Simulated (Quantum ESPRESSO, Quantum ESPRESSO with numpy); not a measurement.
# Carriers in Cd2TeS (invented, CuAu-ordered zincblende type), part 7 of 7

Wanted: the gap, valleys, effective masses and constant-relaxation-time transport of Cd2TeS (invented, CuAu-ordered zincblende type).

Quantum ESPRESSO 7.5; DFT PBEsol, scalar-relativistic, plane waves, PseudoDojo norm-conserving pseudopotentials.

So far. Step 6 (Bands along a path): The path shows a direct gap of 0.43 eV (valence top at Γ, conduction bottom at Γ). Step 7 (Curvature at the band edges): The refined gap is 0.430 eV, within a few meV of the value on the ground-state mesh. Spin–orbit coupling is left out, and with these heavy atoms it can move the edges and change the masses.

## Step 8: Transport from the interpolated bands (continued)

Rigid bands, constant relaxation time; rows that the mesh does not resolve are left out; y agrees with x. Transport, by row, the first 40 of 41 rows:

| T (K) | doping (cm^-3, + holes) | mu - E_VBM (eV) | S x (uV/K) | S z (uV/K) | sigma/tau x (1/(Ω m s)) | sigma/tau z (1/(Ω m s)) | kappa_e/tau x (W/(m K s)) | kappa_e/tau z (W/(m K s)) | S² sigma/tau x (W/(m K² s)) | S² sigma/tau z (W/(m K² s)) | R_H, B along z (cm³/C) | Lorenz number (1e-8 V²/K²) | conductivity mass (m_e) | minority/majority carriers | mean S with tau ~ 1/DOS (uV/K) |
| --- | --- | --- | --- | --- | --- | --- | --- | --- | --- | --- | --- | --- | --- | --- | --- |
| 300 | -1.00e21 | 1.72 | -18.5 | -15.4 | 5.83e19 | 6.57e19 | 4.30e14 | 4.77e14 | 2.00e10 | 1.55e10 | -0.00542 | 2.44 | 0.464 | 5.60e-31 | 5.2 |
| 300 | -3.00e20 | 1.294 | -14.8 | -16.2 | 2.48e19 | 2.85e19 | 1.82e14 | 2.04e14 | 5.46e9 | 7.45e9 | -0.0198 | 2.42 | 0.325 | 2.70e-23 | 1.8 |
| 300 | -1.00e20 | 0.9861 | -19.8 | -23.4 | 1.24e19 | 1.34e19 | 9.01e13 | 9.76e13 | 4.90e9 | 7.34e9 | -0.0618 | 2.42 | 0.221 | 1.20e-17 | -0.3 |
| 300 | -3.00e19 | 0.7487 | -31.3 | -31.1 | 5.60e18 | 5.77e18 | 3.99e13 | 4.17e13 | 5.49e9 | 5.60e9 | -0.209 | 2.39 | 0.149 | 3.90e-13 | -1.7 |
| 300 | 1.00e17 | 0.1573 | 745.5 | 724.8 | 5.57e15 | 3.39e15 | 3.67e10 | 2.54e10 | 3.10e9 | 1.78e9 | 40.8 | 2.26 | 0.582 | 1.60e-4 | 546.3 |
| 300 | 1.00e18 | 0.0976 | 548.9 | 529.4 | 5.57e16 | 3.38e16 | 3.15e11 | 2.02e11 | 1.68e10 | 9.49e9 | 4.1 | 1.91 | 0.582 | 1.50e-6 | 484.4 |
| 300 | 3.00e18 | 0.0687 | 454.4 | 435.4 | 1.68e17 | 1.01e17 | 9.48e11 | 6.07e11 | 3.46e10 | 1.92e10 | 1.36 | 1.91 | 0.581 | 1.70e-7 | 391.5 |
| 300 | 1.00e19 | 0.0361 | 351.4 | 333.7 | 5.62e17 | 3.36e17 | 3.19e12 | 2.03e12 | 6.94e10 | 3.74e10 | 0.397 | 1.92 | 0.579 | 1.40e-8 | 289.3 |
| 300 | 3.00e19 | 0.0034 | 259 | 245 | 1.71e18 | 9.92e17 | 9.83e12 | 6.15e12 | 1.15e11 | 5.95e10 | 0.123 | 1.95 | 0.574 | 1.30e-9 | 199 |
| 300 | 1.00e20 | -0.0415 | 164.4 | 160 | 5.80e18 | 3.16e18 | 3.47e13 | 2.06e13 | 1.57e11 | 8.10e10 | 0.0308 | 2.03 | 0.573 | 7.10e-11 | 110.3 |
| 300 | 3.00e20 | -0.1014 | 96.5 | 101.7 | 1.64e19 | 8.90e18 | 1.10e14 | 6.09e13 | 1.53e11 | 9.20e10 | 0.00768 | 2.25 | 0.608 | 2.30e-12 | 47.5 |
| 300 | 1.00e21 | -0.2028 | 65.9 | 57.9 | 4.54e19 | 2.62e19 | 3.58e14 | 1.77e14 | 1.97e11 | 8.79e10 | 0.00135 | 2.54 | 0.722 | 1.40e-14 | 10.4 |
| 600 | -3.00e20 | 1.287 | -28.9 | -30.4 | 2.47e19 | 2.81e19 | 3.63e14 | 4.11e14 | 2.06e10 | 2.60e10 | -0.02 | 2.45 | 0.328 | 7.20e-12 | 3.2 |
| 600 | -1.00e20 | 0.9763 | -39.3 | -42.4 | 1.22e19 | 1.32e19 | 1.76e14 | 1.91e14 | 1.89e10 | 2.37e10 | -0.0628 | 2.41 | 0.225 | 8.80e-9 | -0.2 |
| 600 | -3.00e19 | 0.7355 | -65.6 | -67.2 | 5.38e18 | 5.58e18 | 7.34e13 | 7.72e13 | 2.32e10 | 2.52e10 | -0.214 | 2.28 | 0.155 | 3.10e-6 | -14.7 |
| 600 | -1.00e19 | 0.587 | -110.3 | -111.1 | 2.26e18 | 2.33e18 | 2.85e13 | 2.96e13 | 2.75e10 | 2.88e10 | -0.644 | 2.11 | 0.123 | 1.60e-4 | -50.9 |
| 600 | -3.00e18 | 0.479 | -184.5 | -185.7 | 7.77e17 | 7.97e17 | 9.57e12 | 9.59e12 | 2.64e10 | 2.75e10 | -2.13 | 2.04 | 0.108 | 0.0044 | -114.5 |
| 600 | -1.00e18 | 0.4091 | -255.2 | -260.9 | 2.86e17 | 2.92e17 | 5.39e12 | 4.47e12 | 1.86e10 | 1.99e10 | -5.99 | 2.94 | - | 0.049 | -193.4 |
| 600 | -1.00e17 | 0.3382 | -237.4 | -295.5 | 9.34e16 | 9.07e16 | 8.67e12 | 5.38e12 | 5.27e9 | 7.92e9 | -16.6 | 13.6 | - | 0.67 | -299 |
| 600 | 1.00e17 | 0.317 | -145 | -249.7 | 7.20e16 | 6.62e16 | 1.09e13 | 6.82e12 | 1.51e9 | 4.13e9 | -18.6 | 22.6 | - | 0.67 | -333.3 |
| 600 | 1.00e18 | 0.2523 | 385.7 | 233.8 | 7.25e16 | 4.78e16 | 1.11e13 | 9.15e12 | 1.08e10 | 2.61e9 | -4.05 | 27.1 | - | 0.056 | -414.5 |
| 600 | 3.00e18 | 0.1979 | 517.7 | 475.8 | 1.65e17 | 9.42e16 | 6.60e12 | 5.46e12 | 4.43e10 | 2.13e10 | 0.449 | 7.32 | 0.601 | 0.0069 | -255.9 |
| 600 | 1.00e19 | 0.1351 | 451.7 | 438.7 | 5.30e17 | 2.93e17 | 8.21e12 | 4.77e12 | 1.08e11 | 5.64e10 | 0.252 | 2.61 | 0.625 | 6.20e-4 | 185.9 |
| 600 | 3.00e19 | 0.0761 | 362.1 | 352.3 | 1.58e18 | 8.69e17 | 2.10e13 | 1.05e13 | 2.07e11 | 1.08e11 | 0.0856 | 2.17 | 0.63 | 6.60e-5 | 257.4 |
| 600 | 1.00e20 | 0.0063 | 264.6 | 256 | 5.20e18 | 2.83e18 | 6.91e13 | 3.29e13 | 3.64e11 | 1.85e11 | 0.0238 | 2.16 | 0.639 | 5.20e-6 | 182.3 |
| 600 | 3.00e20 | -0.0694 | 186.4 | 176.6 | 1.50e19 | 8.06e18 | 2.08e14 | 9.32e13 | 5.20e11 | 2.51e11 | 0.00652 | 2.23 | 0.668 | 4.00e-7 | 104.9 |
| 600 | 1.00e21 | -0.1793 | 126.8 | 103.9 | 4.50e19 | 2.32e19 | 6.26e14 | 2.62e14 | 7.23e11 | 2.50e11 | 0.00112 | 2.23 | 0.747 | 1.40e-8 | 45.8 |
| 900 | -1.00e20 | 0.9601 | -60 | -64 | 1.19e19 | 1.29e19 | 2.54e14 | 2.77e14 | 4.29e10 | 5.29e10 | -0.0641 | 2.37 | 0.23 | 1.30e-5 | -2.4 |
| 900 | -3.00e19 | 0.7132 | -97.5 | -100.4 | 5.09e18 | 5.31e18 | 1.01e14 | 1.07e14 | 4.84e10 | 5.36e10 | -0.219 | 2.22 | 0.164 | 0.001 | -31.2 |
| 900 | -1.00e19 | 0.5575 | -149.3 | -153.7 | 2.12e18 | 2.18e18 | 4.81e13 | 4.51e13 | 4.72e10 | 5.16e10 | -0.64 | 2.45 | 0.135 | 0.023 | -88.1 |
| 900 | -3.00e18 | 0.4522 | -176.8 | -200.6 | 9.19e17 | 9.25e17 | 4.95e13 | 3.32e13 | 2.87e10 | 3.72e10 | -1.54 | 5.32 | - | 0.23 | -161.3 |
| 900 | -1.00e18 | 0.4111 | -149.4 | -201.6 | 6.52e17 | 6.34e17 | 6.32e13 | 3.81e13 | 1.46e10 | 2.58e10 | -2.06 | 9.43 | - | 0.6 | -194.8 |
| 900 | -1.00e17 | 0.3921 | -117 | -190.5 | 5.66e17 | 5.35e17 | 7.16e13 | 4.24e13 | 7.74e9 | 1.94e10 | -2.24 | 12.4 | - | 0.95 | -211.1 |
| 900 | 1.00e17 | 0.3879 | -107.7 | -186.6 | 5.50e17 | 5.16e17 | 7.36e13 | 4.35e13 | 6.38e9 | 1.80e10 | -2.26 | 13.1 | - | 0.95 | -214.7 |
| 900 | 1.00e18 | 0.3698 | -57 | -161.8 | 4.93e17 | 4.44e17 | 8.18e13 | 4.88e13 | 1.60e9 | 1.16e10 | -2.3 | 16.5 | - | 0.61 | -230.5 |
| 900 | 3.00e18 | 0.3349 | 84.1 | -69.7 | 4.41e17 | 3.54e17 | 9.27e13 | 5.96e13 | 3.12e9 | 1.72e9 | -1.89 | 22 | - | 0.26 | -260.4 |
| 900 | 1.00e19 | 0.2611 | 369.1 | 243 | 6.00e17 | 3.61e17 | 7.59e13 | 6.04e13 | 8.18e10 | 2.13e10 | -0.317 | 15.1 | - | 0.041 | -299.4 |
| 900 | 3.00e19 | 0.1773 | 412.6 | 371.5 | 1.48e18 | 7.76e17 | 5.36e13 | 3.70e13 | 2.51e11 | 1.07e11 | 0.0326 | 4.3 | 0.684 | 0.0049 | -176.8 |
| 900 | 1.00e20 | 0.0796 | 332.7 | 309.5 | 4.74e18 | 2.42e18 | 9.49e13 | 4.32e13 | 5.25e11 | 2.32e11 | 0.0166 | 2.17 | 0.71 | 4.20e-4 | 119.2 |
| 900 | 3.00e20 | -0.0179 | 248.7 | 225.5 | 1.38e19 | 6.93e18 | 2.55e14 | 1.03e14 | 8.56e11 | 3.53e11 | 0.00492 | 1.97 | 0.733 | 4.00e-5 | 141.9 |

Mean of the diagonal. Seebeck coefficient against p-type doping:

| p-type doping (cm^-3) | 300 K (μV/K) | 600 K (μV/K) | 900 K (μV/K) |
| --- | --- | --- | --- |
| 1.0e17 | 739 | -180 | -134 |
| 1.0e18 | 542 | 335 | -91.9 |
| 3.0e18 | 448 | 504 | 32.8 |
| 1.0e19 | 346 | 447 | 327 |
| 3.0e19 | 254 | 359 | 399 |
| 1.0e20 | 163 | 262 | 325 |
| 3.0e20 | 98.2 | 183 | 241 |
| 1.0e21 | 63.2 | 119 | 158 |

The density of states has structure finer than the step of the table below, so its rows give means over 0.1 eV, whole bins alone (the curve runs from -1.5 to 1.92 eV). Peaks (eV: height): -1.10: 3.32, -0.98: 3.14, -0.84: 2.51, -0.30: 2.83.

The density of states by energy, zero at the valence-band maximum; means over each step:

| energy (eV) | density of states (states/eV/cell) |
| --- | --- |
| -1.4 | 2.80 |
| -1.3 | 2.70 |
| -1.2 | 2.71 |
| -1.1 | 3.00 |
| -1.0 | 2.81 |
| -0.9 | 2.54 |
| -0.8 | 2.11 |
| -0.7 | 1.95 |
| -0.6 | 2.16 |
| -0.5 | 2.62 |
| -0.4 | 2.52 |
| -0.3 | 2.42 |
| -0.2 | 1.08 |
| -0.1 | 0.505 |
| 0.0 | 0.1000 |
| 0.1 | 0 |
| 0.2 | 0 |
| 0.3 | 0 |
| 0.4 | 4.5e-4 |
| 0.5 | 0.00540 |
| 0.6 | 0.0104 |
| 0.7 | 0.0187 |
| 0.8 | 0.0255 |
| 0.9 | 0.0389 |
| 1.0 | 0.0502 |
| 1.1 | 0.0676 |
| 1.2 | 0.0878 |
| 1.3 | 0.106 |
| 1.4 | 0.130 |
| 1.5 | 0.160 |
| 1.6 | 0.231 |
| 1.7 | 0.336 |
| 1.8 | 0.453 |

The hot, lightly doped rows show conduction by both carriers. Its onset is set by the gap, which a semilocal level does not get right.

Settings: bands on 14×14×10 points, 1380 star functions (5 a point), sums on 81×81×60; no shift of the gap.

The thermal density-of-states mass of electrons, 0.082 mₑ, differs from 0.062 mₑ from the curvature and the valley count: the sum on the mesh is rough for so light a band.

## Step 9: Summary of results

```yaml
gap: 0.430 eV, direct
valence_band_maximum: Γ
conduction_band_minimum: Γ
electron_masses_m: 0.0585, 0.0585, 0.0697
hole_masses_along_100_from_the_top_branch_down_m: 4.63, 0.0531
hole_masses_along_001_from_the_top_branch_down_m: 0.757, 0.757
seebeck_coefficient_at_300_k_p_type_1e19_cm_minus3_x_y_z: 351, 351, 334 µV/K
```

In words: Cd2TeS (invented, CuAu-ordered zincblende type) has a direct gap of 0.43 eV at this level, from Γ to Γ, with conductivity masses of 0.062 mₑ (from the curvature) for electrons and 0.58 mₑ (thermal average) for holes. It turns non-parabolic quickly (2 per eV), so the mass rises with filling. The valence top is 2-fold degenerate, so holes have several branches whose masses depend on direction. At 1e20 cm⁻³ and 300 K the power factor over τ is larger for holes, by a factor of 23; equal relaxation times are assumed, which favours heavy bands. At low doping and high temperature, carriers excited across this gap cut the Seebeck coefficient and raise the Lorenz number. Between 1e17 and 1e18 cm⁻³ the Seebeck coefficient of holes falls by 196 µV/K, the (k/e) ln 10 = 198 µV/K a decade of a non-degenerate gas. Semilocal functionals usually give gaps that are too small, and light masses that are too light along with them. Spin–orbit coupling is left out, which can shift and split bands of the heavier elements. The structure was built on a prototype and is not known to exist; its stability against other structures was not tested.

Measured cost of this study's runs, whether or not they are used above (Quantum ESPRESSO's pw.x, PBEsol, Cd2TeS, 4 atoms, cutoff 102 Ry), all on 4 MPI ranks of Arm Neoverse V2, shared host:

| run | k-mesh | dense mesh | runs | wall time |
| --- | --- | --- | --- | --- |
| SCF | 4×4×4 | – | 1 | 32 s |
| cell relaxation | 6×6×4 | – | 1 | 14 min |
| SCF | 6×6×4 | – | 1 | 73 s |
| states at fixed density | 14×14×10 | 14×14×10 | 1 | 4.3 min |
| bands at fixed density | – | – | 2 | 88 s to 3 min each |

Each time is that of one step. Some steps read the files of earlier runs, which need not all be listed here.

[Launcher and loader lines and one remark on files are left out of these logs.]

[Logs are printed without paths, hosts, clocks, repeated set-up lines and the standing remarks that a program may print on its own settings, such as how far it seeks lower states.]

[Hosts, paths, dates, database ids (printed as entryN), source tags and the programs' standing remarks are cut or masked in the printed files.]
